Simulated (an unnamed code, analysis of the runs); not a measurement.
## (CH2)2 chain with direct metal-carbon ends, between Au electrodes: current against bias, fitted and tested on a withheld row

System: (CH2)2 chain with direct metal-carbon ends, between Au electrodes, 74 Au, 2 C and 4 H in the cell. Electrodes: Au; the apex atoms were set 4.835 Å apart; the free molecule is CC. Cell as run: a = 8.825, b = 8.825, c = 26.114 Å, angles 90.0, 90.0, 60.0°, 80 atoms.

Method: DFT PBE, plane waves, PAW; relaxation of a junction, electrodes held but for their tips; Landauer integrals over the computed T(E), interpolated linearly between its energies (unnamed code). The program's warnings: xc potential rough in thin density. In the first junction the transmission at the Fermi level is large, so states of the bridge and its contacts reach the Fermi level; how far they do hangs on a level alignment that a semilocal functional gives only roughly. The mesh of 4 × 4 points across the current is coarse: where the lead's channel count steps, T(E) can show bumps that belong to the mesh. The free region is short: held atoms still bear up to 0.4 eV/Å after a relaxation. Spin-orbit coupling is left out, which matters for the bands of heavy atoms.

Current from the zero-bias T(E). The two levels move by half the bias each and T(E) is held rigid.

Results; the value marked ? is withheld:

```csv
bias (V),current (μA)
0,0.00
0.1,7.21
0.2,14.39
0.3,21.50
0.4,28.47
0.5,?
0.6,42.27
0.7,48.99
0.8,55.21
```

**Question.** Choose a law, fit it, and give the withheld current (bias = 0.5 V).

**Law.** With a transmission fixed at zero bias and a window split evenly, the current is odd in the bias: the first term is the conductance and the next ones follow the change of the transmission across the window. In symbols, I = c1 V + c3 V³ + c5 V⁵, with current in μA.

**Fit.** Least squares on 7 rows gives c1 = 71.8516, c3 = -2.837 and c5 = -2.4181.

```csv
bias (V),computed,fit,computed − fit
0.1,7.21,7.182,0.028
0.2,14.39,14.347,0.043
0.3,21.50,21.473,0.027
0.4,28.47,28.534,-0.064
0.6,42.27,42.310,-0.040
0.7,48.99,48.917,0.073
0.8,55.21,55.236,-0.026
```

In this fit the linear term is a conductance of 0.927 G₀ (G₀ = 77.48 μS).

**Prediction.** At bias = 0.5 V the law predicts 35.496 μA. The computed value is 35.35 μA, 0.146 below the prediction (0.4 % of it). The row lies between fitted rows, so this is an interpolation. The miss is 3.1 times the rms residual of the fit, 0.047.

Run time: 3.8 min on 1 × NVIDIA GB200 (shared by up to 2 runs) with 16 threads of Arm Neoverse V2, shared host (unnamed code, SCF, transmission and DOS, PBE, H2Au37C, 80 atoms, k-mesh 4×4×1, cutoff 420 eV).

[Logs are printed without paths, hosts, clocks, repeated set-up lines and the standing remarks that a program may print on its own settings, such as how far it seeks lower states.]

[Hosts, paths, dates, database ids (printed as entryN), source tags and the programs' standing remarks are cut or masked in the printed files.]
